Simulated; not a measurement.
# Photoemission of C(111) with Li, part 3 of 4

Aim: core-level components, unfolded bands and work function of C(111) with Li.

DFT, PBE, plane-wave PAW, default files, scalar-relativistic.

So far, gap on the k-mesh (eV): step 2 (relaxing the atoms) 0.403.

### Step 3. Layer-resolved bands, DOS and potential (continued)

Peaks of A(k,E) at the labelled points: for each region the eleven nearest the zero at most, each over 6 % of that point's highest, less those above the energy where the solved bands run out; weight and spread sum the levels within three half widths or 0.3 eV, so near peaks share levels. Peaks of the spectral function, the first 40 of 62 rows:

```
point  weight on  E (eV)  A (1/eV)  weight near the peak  rms spread of levels (eV)
    K      total   -5.77     6.413                     2                      0.152
    K      total   -5.47     6.511                     1                          0
    K      total   -4.61     6.369                     1                          0
    K      total   -0.05     6.353                     1                          0
    K        top   -4.61     1.701                 0.268                          0
    K        top   -0.05       4.4                 0.693                          0
    K     middle   -5.77     0.911                 0.684                      0.119
    K     middle   -5.47     3.548                 0.555                          0
    K     middle   -4.61      4.32                  0.68                          -
    K     middle   -0.05     1.906                   0.3                          0
    K     bottom   -5.77      5.41                 1.244                       0.14
    K     bottom   -5.47      2.58                 0.386                          0
    K     bottom   -4.61     0.345                 0.052                          0
    Γ      total   -4.23     6.199                     1                          0
    Γ      total   -2.51     12.41                     2                          0
    Γ      total   -1.49     18.41                     3                      0.003
    Γ      total   -0.61     12.68                     2                          0
    Γ      total    0.39       6.2                     1                          0
    Γ      total    2.13     6.391                     1                          0
    Γ        top   -4.23     1.301                  0.21                          0
    Γ        top   -1.47     8.224                 1.325                      0.003
    Γ        top   -0.61     2.736                 0.429                          0
    Γ        top    0.39     2.754                 0.446                          0
    Γ     middle   -4.23     2.363                 0.381                          0
    Γ     middle   -2.51     7.988                  1.29                          0
    Γ     middle   -1.49     4.683                 0.748                      0.002
    Γ     middle   -0.61      7.15                 1.132                          0
    Γ     middle    0.39     2.187                 0.352                          0
    Γ     bottom   -4.23     2.532                 0.409                          0
    Γ     bottom   -2.51     3.963                 0.639                          0
    Γ     bottom   -1.49     5.763                 0.924                      0.001
    Γ     bottom   -0.61      2.78                 0.437                          0
    Γ     bottom    0.39     1.237                 0.199                          0
    Γ     bottom    2.13     4.951                 0.778                          0
    M      total   -7.21     6.375                     1                          0
    M      total   -6.23     6.509                     1                          0
    M      total   -5.93       6.4                     2                      0.152
    M      total   -4.67     6.253                     1                          0
    M      total   -4.17     6.432                     1                          0
    M      total   -3.55     6.401                     1                          0
```

The DOS has structure finer than the step of the table below, so its rows give means over 2 eV, whole bins alone (the curve runs from -22.7 to 6.41 eV). Peaks (eV: height): total -5.3: 16.3, -4.0: 19.7, -0.1: 17.8, 5.9: 14.1; C 2p -6.6: 11.7, -5.3: 15.0, -4.0: 17.7, 0.0: 13.9; C 2s -16.4: 3.56, -15.9: 4.11, -15.1: 4.14, -10.3: 3.66; H 1s -7.3: 0.971, -3.9: 1.10, 4.1: 0.959, 5.0: 1.29; Li 2s -0.6: 2.60, -0.2: 2.71, 1.1: 1.97, 1.6: 3.48.

* holds the states left over by the projection beside any projected weight of its own. The DOS by E, zero at the valence-band maximum; means over each step; values in states/eV/cell:

```
E (eV)  total   C 2p    C 2s     H 1s    Li 2s  Li 2p*
   -20   1.13  0.287   0.807   0.0209  0.00693       0
   -18   2.59  0.928    1.58   0.0458   0.0158       0
   -16   3.87   1.44    2.33   0.0677   0.0158       0
   -14   3.76   1.59    2.06   0.0888  0.00306       0
   -12   4.33   2.71    1.47    0.115  0.00453  0.0207
   -10   4.42   2.88    1.32    0.190  0.00422  0.0262
    -8   6.92   5.64   0.863    0.365   0.0193  0.0358
    -6   9.13   8.10   0.566    0.420   0.0113  0.0289
    -4   9.22   8.41   0.358    0.364   0.0586  0.0280
    -2   2.79   2.38  0.0805  0.00882    0.298  0.0219
     0   4.94   3.18   0.257   0.0479     1.13   0.329
     2   3.21  0.531   0.114   0.0975     1.07    1.39
     4   3.61  0.445   0.256    0.403   0.0324    2.48
```

Sums over each group's atoms; a table of it gives point samples, which can step over narrow peaks. Table of DOS of the group by E, zero at the valence-band maximum; 7 of 12 lines; values in states/eV:

```
E (eV)  other layers: C 2p  layer 1: C 2p  layer 2: C 2p  layer 3: C 2p  middle: C 2p  adsorbate: Li 2s  other layers: H 1s
   -22                   0              0              0              0             0                 0                   0
   -21              0.0147        0.00545        0.00597        0.00512       0.00282           0.00232             0.00701
   -20              0.0527         0.0119         0.0145         0.0311        0.0301           0.00212             0.00808
   -19               0.160         0.0518         0.0388          0.142         0.182            0.0249              0.0432
   -18               0.259          0.130          0.111          0.158         0.203            0.0206              0.0527
   -17               0.403          0.210          0.204          0.185         0.208            0.0197              0.0713
   -16               0.676          0.300          0.294          0.347         0.316            0.0122              0.0879
   -15               0.919          0.352          0.357          0.602         0.454            0.0107               0.108
   -14               0.428          0.245          0.267          0.304         0.186           0.00371              0.0754
   -13               0.840          0.262          0.408          0.467         0.123           0.00179               0.179
   -12               0.811          0.322          0.239          0.542         0.605           0.00179              0.0303
   -11                1.04          0.403          0.635          0.378         0.499           0.00519               0.158
   -10               0.520          0.207          0.378          0.214         0.233           0.00155               0.104
    -9               0.290         0.0864          0.138          0.247         0.248            4.7e-4              0.0440
    -8                2.70          0.606          0.919           1.33          1.17            0.0342               0.370
    -7               0.537          0.218          0.319          0.331         0.222            0.0113               0.144
    -6                3.60           1.19           1.91           1.70          1.28            0.0157               0.741
    -5                2.12           1.16           1.37          0.922         0.800           0.00370               0.117
    -4                5.42           2.28           2.63           2.01          3.02             0.157               0.939
    -3                1.98           1.19           1.21          0.983          1.10            0.0214              0.0524
    -2               0.513          0.281          0.317          0.147         0.113           0.00202             0.00154
    -1               0.173          0.181          0.185          0.172         0.148              1.60              0.0245
     0               0.174           9.54          0.374           1.14         0.281              1.49              0.0198
     1              0.0708           1.23         0.0274          0.417        0.0282              1.14              0.0170
     2              0.0236          0.173         0.0263         0.0558        0.0127              1.03              0.0344
     3              0.0782         0.0432         0.0287         0.0265        0.0145             0.354               0.163
     4               0.350         0.0420        0.00943         0.0538        0.0290           0.00201               0.665
     5               0.940         0.0934          0.126          0.249         0.253            0.0210               0.969
     6                1.47          0.195          0.382          0.730         0.626             0.191               0.490
```

This run's widths, added to any smearing of the DOS itself: Gaussian 0.1 eV, Lorentzian 0.2 eV. The intensity by binding energy, zero at the valence-band maximum; values in % of the maximum within 13 eV:

```
binding energy (eV)  21.2 eV  60 eV  600 eV  1486.7 eV  5950 eV
                 -1     1.82   2.04    1.18      0.925    0.795
                  0     79.0   92.9    48.9       37.7     32.0
                  1     14.9   17.1    10.3       7.52     5.86
                  2     15.1   13.6    5.70       3.74     2.85
                  3     45.0   39.7    20.1       14.5     12.0
                  4     99.1   83.3    42.7       30.5     24.9
                  5     53.7   47.5    27.5       21.1     18.1
                  6     69.7   58.7    37.1       29.2     25.7
                  7     26.9   24.6    24.1       21.6     20.5
                  8     48.4   43.3    45.0       40.4     38.1
                  9     15.6   16.4    23.1       22.0     21.4
                 10     18.1   22.0    42.1       42.0     41.9
                 11     22.9   33.9    66.7       66.6     66.5
                 12        -   23.6    46.3       46.2     46.2
                 13        -   26.9    75.2       77.4     78.4
                 14        -   25.1    72.8       74.7     75.2
                 15        -   39.3     124        128      131
                 16        -   33.3     106        111      113
                 17        -   22.7    71.9       74.6     75.9
                 18        -   17.5    57.5       60.1     61.5
                 19        -   13.8    49.4       52.0     53.4
                 20        -   5.22    20.7       22.2     23.0
                 21        -   2.58    11.1       12.0     12.4
                 22        -  0.367    1.20       1.26     1.29
```

Maxima picked by a test of local sharpness, so broad peaks and shoulders can be missing; peaks within 0.45 eV of a curve's cut are left out. Valence peaks, by row, the first 40 of 69 rows:

```
photon energy (eV)  binding energy (eV)  height (% of the maximum within 13 eV)  main shell  its share (%)
              21.2                10.27                                   42.92        C 2p          85.06
              21.2                9.316                                   28.73        C 2p           87.2
              21.2                8.616                                   32.65        C 2p          92.42
              21.2                7.666                                   61.71        C 2p           91.6
              21.2                7.416                                   59.62        C 2p          90.71
              21.2                6.516                                   67.83        C 2p          94.94
              21.2                6.116                                   70.46        C 2p          94.23
              21.2                5.266                                    76.6        C 2p          96.18
              21.2                4.016                                     100        C 2p          94.83
              21.2                3.116                                   47.85        C 2p           97.3
              21.2                2.416                                    28.3        C 2p          98.39
              21.2                1.516                                    20.9        C 2p          91.55
              21.2              0.06626                                   85.11        C 2p          92.01
                60                15.87                                   37.09        C 2s          68.82
                60                14.97                                   40.02        C 2s          66.63
                60                11.67                                   41.53        C 2p          54.86
                60                11.32                                   44.87        C 2p          57.16
                60                10.87                                   34.68        C 2p             60
                60                10.27                                   51.02        C 2p          58.93
                60                7.716                                   55.52        C 2p          79.08
                60                7.366                                   53.27        C 2p          78.69
                60                6.566                                   58.81        C 2p          87.09
                60                6.116                                   60.31        C 2p           88.8
                60                5.266                                   63.46        C 2p          92.37
                60                4.016                                   84.16        C 2p          91.88
                60                3.116                                   42.16        C 2p          92.85
                60              0.06626                                     100        C 2p          83.09
               600                18.72                                   71.36        C 2s          97.71
               600                17.72                                   67.54        C 2s           97.3
               600                16.87                                    75.3        C 2s           97.6
               600                16.42                                   102.8        C 2s          97.47
               600                15.87                                     118        C 2s           97.4
               600                14.97                                   124.7        C 2s          97.18
               600                13.77                                   89.71        C 2s          96.88
               600                13.52                                   75.66        C 2s          96.34
               600                13.02                                   76.84        C 2s          96.27
               600                11.62                                   83.62        C 2s          92.98
               600                11.32                                   93.56        C 2s          92.33
               600                10.87                                   66.06        C 2s          91.49
               600                10.27                                     100        C 2s          91.96
```

The planar mean, electrostatic potential oscillates, so the rows of the table below give means over windows of 1 Å about each position, cut where the curve ends. Its maxima inside the range that stand out by 2 % of the span (Å: eV): 7.4: -0.990, 9.4: -1.66, 11.4: -0.631, 13.6: 2.61, 20.4: 4.14. Its minima: 7.0: -2.05, 8.4: -20.7, 10.4: -21.2, 12.5: -22.3, 14.8: -7.80.

From the valence-band maximum. The planar mean, electrostatic potential by z; means over each step:

z (Å), planar mean, electrostatic potential (eV) and a bar from the least value:
```
        0        3.3 #############################
        1        2.9 ############################
        2        2.8 ############################
        3        2.8 ############################
        4        2.8 ############################
        5        2.8 ############################
        6        2.4 ###########################
        7       -0.9 #####################
        8      -13.8 
        9       -9.3 ########
       10      -13.0 #
       11       -9.8 #######
       12      -11.0 #####
       13       -9.8 #######
       14        0.3 ########################
       15       -5.6 ##############
       16        1.7 ##########################
       17        3.8 #############################
       18        4.1 ##############################
       19        4.1 ##############################
       20        4.1 ##############################
       21        3.9 ##############################
```

The intensity has structure finer than the step of the table below, so its rows give means over 1 eV, whole bins alone (the curve runs from -22.7 to 1.41 eV). Peaks (eV: height): C K -6.1: 67.6, -5.3: 77.8, -4.0: 99.4, -0.1: 65.5; C K, E along x -6.6: 72.4, -5.3: 87.2, -4.0: 76.6, -3.1: 60.8; C K, E along y -6.6: 72.4, -5.3: 87.2, -4.0: 76.6, -3.1: 60.8; C K, E along z -7.4: 76.7, -6.0: 90.7, -4.0: 145, -0.1: 182.

Shapes are the site's partial DOS without matrix elements, which overweights lines from ligand s bands. The intensity by emission energy less the core level's binding energy, zero at the valence-band maximum; means over each step; values in % of the unpolarised maximum:

```
emission energy less the core level's binding energy (eV)     C K  C K, E along x  C K, E along y  C K, E along z
                                                      -22  0.0701          0.0719          0.0719          0.0664
                                                      -21   0.598           0.452           0.452           0.889
                                                      -20    2.50            2.82            2.82            1.85
                                                      -19    4.65            4.77            4.77            4.40
                                                      -18    6.28            6.94            6.94            4.97
                                                      -17    7.52            8.10            8.10            6.36
                                                      -16    11.4            12.5            12.5            8.99
                                                      -15    12.1            14.2            14.2            7.89
                                                      -14    9.90            11.7            11.7            6.26
                                                      -13    10.6            13.4            13.4            5.03
                                                      -12    18.3            21.4            21.4            12.2
                                                      -11    27.3            25.3            25.3            31.2
                                                      -10    19.2            18.8            18.8            20.2
                                                       -9    21.3            26.1            26.1            11.8
                                                       -8    46.1            43.9            43.9            50.5
                                                       -7    42.5            40.3            40.3            46.8
                                                       -6    59.2            55.0            55.0            67.7
                                                       -5    53.6            62.9            62.9            34.9
                                                       -4    74.1            60.7            60.7             101
                                                       -3    35.3            45.5            45.5            14.7
                                                       -2    17.2            24.9            24.9            1.92
                                                       -1    10.0            11.1            11.1            7.87
                                                        0    29.4            3.77            3.77            80.5
```

Sums over each group's atoms; left-over states aren't shared out by site. Site centres, by row:

```
       group  element  shell  occupied states  centre of occupied part (eV)  centre up to the window's top (eV)
   adsorbate       Li     2s            2.868                        -1.432                              0.4836
     layer 1        C     2s            4.116                        -11.44                              -10.53
     layer 1        C     2p            12.83                        -5.173                              -4.263
     layer 2        C     2s            3.774                        -13.22                              -12.08
     layer 2        C     2p            12.15                        -7.127                              -6.561
     layer 3        C     2s            3.888                        -13.25                              -11.28
     layer 3        C     2p            11.93                        -7.428                              -6.179
      middle        C     2s            3.788                         -13.8                              -11.84
      middle        C     2p            12.17                        -7.684                              -6.748
other layers        C     2s            7.721                        -13.82                               -11.1
other layers        C     2p            24.62                        -7.538                              -6.316
other layers        H     1s            3.397                        -8.031                              -3.907
```

Run time: 81 s on 4 threads of Arm Neoverse V1, shared host (SCF, states at listed k-points and DOS, PBE, LiHC6, 32 atoms, k-mesh 6×6×1, cutoff 420 eV).

(Continued in part 4 of 4.)

[Logs are printed without paths, hosts, clocks, repeated set-up lines and the standing remarks that a program may print on its own settings, such as how far it seeks lower states.]

[Hosts, paths, dates, database ids (printed as entryN), source tags and the programs' standing remarks are cut or masked in the printed files.]

[Maps of the electrostatic potential energy from the program leave out the sawtooth potential of an applied field or a dipole correction, so their vacuum need not be flat; work functions include it.]
